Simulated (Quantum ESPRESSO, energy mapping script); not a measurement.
# TiBr2 monolayer: exchange couplings from total energies, part 2 of 2

Aim: the exchange couplings of TiBr2 monolayer from the energies of a few collinear orders, and the ordering temperature that they give.

PBEsol with U = 1.5 eV on Ti d, ortho-atomic projectors; plane waves, U on orthogonalised atomic orbitals unless named otherwise, collinear spin, no spin–orbit coupling.

So far. Step 4 (Order 2: compensated +−, cell A of 6 atoms): The run ends antiferromagnetic, 99.66 meV a magnetic atom below the parallel order of its cell, a difference that unlike orbital or electronic states can set, not exchange alone. Step 5 (Parallel start in cell B (9 atoms)): The run ends ferromagnetic. For each magnetic atom its energy differs from the parallel run of the first cell by 0.04 meV, an error that one common reference would have brought in.

## 6. Run 4 (uncompensated ++−; cell B, 9 atoms)

Level of this step: PBEsol with U = 1.5 eV on Ti d, ortho-atomic projectors, GBRV potentials (Quantum ESPRESSO).

This order reverses 2.67 of the 6 neighbours at 3.63 Å and 4 of the 6 neighbours at 6.29 Å, counted for an average magnetic atom.

pw.in

```
&control
  calculation = 'scf'
  prefix = 'pw'
  outdir = './tmp/'
  pseudo_dir = './pseudo/'
  verbosity = 'low'
/
&system
  ibrav = 0
  nat = 9
  ntyp = 3
  ecutwfc = 45
  ecutrho = 360
  nbnd = 55
  occupations = 'smearing'
  smearing = 'fd'
  degauss = 0.00367493
  nspin = 2
  starting_magnetization(1) = 0.0833
  starting_magnetization(2) = -0.0833
/
&electrons
  conv_thr = 2.2e-08
  electron_maxstep = 120
  mixing_beta = 0.3
  mixing_mode = 'plain'
/
ATOMIC_SPECIES
  Ti1 47.8670 Ti.upf
  Ti2 47.8670 Ti.upf
  Br 79.9040 Br.upf
CELL_PARAMETERS angstrom
  3.62899989 0.00000000 0.00000000
  -5.44349983 9.42841828 0.00000000
  0.00000000 0.00000000 18.24600000
ATOMIC_POSITIONS crystal
  Ti1 0.00000000 0.00000000 0.50000000
  Ti1 0.00000000 0.33333333 0.50000000
  Ti2 0.00000000 0.66666667 0.50000000
  Br 0.66666667 0.11111111 0.58895100
  Br 0.66666667 0.44444444 0.58895100
  Br 0.66666667 0.77777778 0.58895100
  Br 0.33333333 0.22222222 0.41104900
  Br 0.33333333 0.55555556 0.41104900
  Br 0.33333333 0.88888889 0.41104900
K_POINTS automatic
  9 3 1 0 0 0
HUBBARD {ortho-atomic}
U Ti1-3d 1.5
U Ti2-3d 1.5
```

Command:

```sh
$ OMP_NUM_THREADS=1 mpirun -n 4 pw.x -nk 4 -in pw.in > pw.out
```

The program printed:

```text
[banner, memory and clock lines left out]
Program PWSCF v.7.5 starts
[...]
unit-cell volume          =    4212.9865 (a.u.)^3
     number of atoms/cell      =            9
[...]
number of electrons       =        78.00
     number of Kohn-Sham states=           55
     kinetic-energy cutoff     =      45.0000  Ry
     charge density cutoff     =     360.0000  Ry
[...]
The total energy is F=E-TS. E is the sum of the following terms:
     one-electron contribution =   -2212.70836687 Ry
     hartree contribution      =    1111.15910398 Ry
     xc contribution           =    -172.30535199 Ry
     ewald contribution        =     672.69029099 Ry
     Hubbard energy            =       0.14637054 Ry
     total magnetization       =     2.00 Bohr mag/cell
     absolute magnetization    =     5.81 Bohr mag/cell
     convergence has been achieved in  28 iterations
[key lines of the parts left out:]
!    total energy              =    -601.01805719 Ry
the Fermi energy is     0.3529 ev
```

The job ended after 9.4 min (4 MPI ranks of Arm Neoverse V1, shared host; peak memory 3.5 GiB).

The run ends ferrimagnetic, 68.68 meV a magnetic atom below the parallel order of its cell, a difference that unlike orbital or electronic states can set, not exchange alone.

## 7. Parallel start in cell C (9 atoms)

A new cell needs its own zero of energy.

This run holds the same structure in another cell (a 3.629 → 6.286 Å, γ 120.0 → 30.0°).

pw.in

```
&control
  calculation = 'scf'
  prefix = 'pw'
  outdir = './tmp/'
  pseudo_dir = './pseudo/'
  verbosity = 'low'
/
&system
  ibrav = 0
  nat = 9
  ntyp = 2
  ecutwfc = 45
  ecutrho = 360
  nbnd = 57
  occupations = 'smearing'
  smearing = 'fd'
  degauss = 0.00367493
  nspin = 2
  starting_magnetization(1) = 0.0833
/
&electrons
  conv_thr = 2.2e-08
  electron_maxstep = 120
  mixing_beta = 0.3
  mixing_mode = 'plain'
/
ATOMIC_SPECIES
  Ti 47.8670 Ti.upf
  Br 79.9040 Br.upf
CELL_PARAMETERS angstrom
  0.00000000 6.28561219 0.00000000
  -5.44349983 9.42841828 0.00000000
  0.00000000 0.00000000 18.24600000
ATOMIC_POSITIONS crystal
  Ti 0.00000000 0.00000000 0.50000000
  Ti 0.00000000 0.33333333 0.50000000
  Ti 0.00000000 0.66666667 0.50000000
  Br 0.66666667 0.66666667 0.58895100
  Br 0.66666667 0.00000000 0.58895100
  Br 0.66666667 0.33333333 0.58895100
  Br 0.33333333 0.00000000 0.41104900
  Br 0.33333333 0.33333333 0.41104900
  Br 0.33333333 0.66666667 0.41104900
K_POINTS automatic
  8 8 1 0 0 0
HUBBARD {ortho-atomic}
U Ti-3d 1.5
```

The program printed:

```text
[banner, memory and clock lines left out]
Program PWSCF v.7.5 starts
[...]
unit-cell volume          =    4212.9865 (a.u.)^3
     number of atoms/cell      =            9
[...]
number of electrons       =        78.00
     number of Kohn-Sham states=           57
     kinetic-energy cutoff     =      45.0000  Ry
     charge density cutoff     =     360.0000  Ry
[...]
The total energy is F=E-TS. E is the sum of the following terms:
     one-electron contribution =   -2212.86232083 Ry
     hartree contribution      =    1111.38879805 Ry
     xc contribution           =    -172.36121195 Ry
     ewald contribution        =     672.69029135 Ry
     Hubbard energy            =       0.14204852 Ry
     total magnetization       =     6.00 Bohr mag/cell
     absolute magnetization    =     6.21 Bohr mag/cell
     convergence has been achieved in  24 iterations
[key lines of the parts left out:]
!    total energy              =    -601.00332847 Ry
the Fermi energy is     0.4422 ev
```

The job ended after 13 min (4 MPI ranks; peak memory 3.9 GiB).

The run ends ferromagnetic. For each magnetic atom its energy differs from the parallel run of the first cell by 0.05 meV, an error that one common reference would have brought in.

## 8. Order 6: uncompensated ++−, cell C of 9 atoms

This order reverses 4 of the 6 neighbours at 3.63 Å and 0 of the 6 neighbours at 6.29 Å, counted for an average magnetic atom.

pw.in, as its differences from that of step 7:

```diff
@@ -10,6 +10,6 @@
   nat = 9
-  ntyp = 2
+  ntyp = 3
   ecutwfc = 45
   ecutrho = 360
-  nbnd = 57
+  nbnd = 55
   occupations = 'smearing'
@@ -19,2 +19,3 @@
   starting_magnetization(1) = 0.0833
+  starting_magnetization(2) = -0.0833
 /
@@ -27,3 +28,4 @@
 ATOMIC_SPECIES
-  Ti 47.8670 Ti.upf
+  Ti1 47.8670 Ti.upf
+  Ti2 47.8670 Ti.upf
   Br 79.9040 Br.upf
@@ -34,5 +36,5 @@
 ATOMIC_POSITIONS crystal
-  Ti 0.00000000 0.00000000 0.50000000
-  Ti 0.00000000 0.33333333 0.50000000
-  Ti 0.00000000 0.66666667 0.50000000
+  Ti1 0.00000000 0.00000000 0.50000000
+  Ti1 0.00000000 0.33333333 0.50000000
+  Ti2 0.00000000 0.66666667 0.50000000
   Br 0.66666667 0.66666667 0.58895100
@@ -46,2 +48,3 @@
 HUBBARD {ortho-atomic}
-U Ti-3d 1.5
+U Ti1-3d 1.5
+U Ti2-3d 1.5
```

The program printed:

```text
[banner, memory and clock lines left out]
Program PWSCF v.7.5 starts
[...]
unit-cell volume          =    4212.9865 (a.u.)^3
     number of atoms/cell      =            9
[...]
number of electrons       =        78.00
     number of Kohn-Sham states=           55
     kinetic-energy cutoff     =      45.0000  Ry
     charge density cutoff     =     360.0000  Ry
[...]
The total energy is F=E-TS. E is the sum of the following terms:
     one-electron contribution =   -2212.66274577 Ry
     hartree contribution      =    1111.10591808 Ry
     xc contribution           =    -172.29855322 Ry
     ewald contribution        =     672.69029135 Ry
     Hubbard energy            =       0.14508940 Ry
     total magnetization       =     2.00 Bohr mag/cell
     absolute magnetization    =     5.69 Bohr mag/cell
     convergence has been achieved in  25 iterations
[key lines of the parts left out:]
!    total energy              =    -601.02006612 Ry
the Fermi energy is     0.3593 ev
```

Run time: 11 min. Hardware: 4 MPI ranks; peak memory 4.2 GiB.

The run ends ferrimagnetic, 77.88 meV a magnetic atom below the parallel order of its cell, a difference that unlike orbital or electronic states can set, not exchange alone.

## 9. From energies to couplings

Each energy difference is a sum of couplings weighted by the pairs that the order reverses. A few near shells are fitted to the differences by least squares. Energies are those extrapolated to zero occupation width, not the free energies F.

Energies from the parallel order of the same cell:

| order | atoms | energy (meV a magnetic atom) | moments (μB) | moments kept as typed | opposed neighbours at 3.63, 6.29 Å |
| --- | --- | --- | --- | --- | --- |
| parallel in cell A | 6 | 0.00 | 1.55 | yes | 0, 0 |
| compensated +− in cell A | 6 | -99.66 | 1.44 | yes | 4, 4 |
| parallel in cell B | 9 | 0.00 | 1.55 | yes | 0, 0 |
| uncompensated ++− in cell B | 9 | -68.68 | 1.43 to 1.49 | yes | 2.67, 4 |
| parallel in cell C | 9 | 0.00 | 1.55 | yes | 0, 0 |
| uncompensated ++− in cell C | 9 | -77.88 | 1.41 to 1.47 | yes | 4, 0 |

Couplings from the energies, with E = −Σ J e·e over ordered pairs:

| pair | distance (Å) | neighbours | J (meV) |
| --- | --- | --- | --- |
| Ti–Ti | 3.63 | 6 | -9.83 |
| Ti–Ti | 6.29 | 6 | -2.33 |

## 10. Results

| Quantity | Value |
| --- | --- |
| couplings | not to be trusted |

What this shows: The warning signs here (open shells started apart) can come from unlike orbital states, and these open shells were not started from one set of occupation matrices, so the fitted couplings are not taken as the crystal's.

[Logs and program files are shortened in this print: banners, set-up blocks, solver, clock and traceback lines can be left out without a mark of their own.]

[Logs are printed without paths, hosts, clocks, repeated set-up lines and the standing remarks that a program may print on its own settings, such as how far it seeks lower states.]

[Hosts, paths, dates, database ids (printed as entryN), source tags and the programs' standing remarks are cut or masked in the printed files.]

[Where a cell is said to come from a database of computed structures, the database is the Materials Project.]
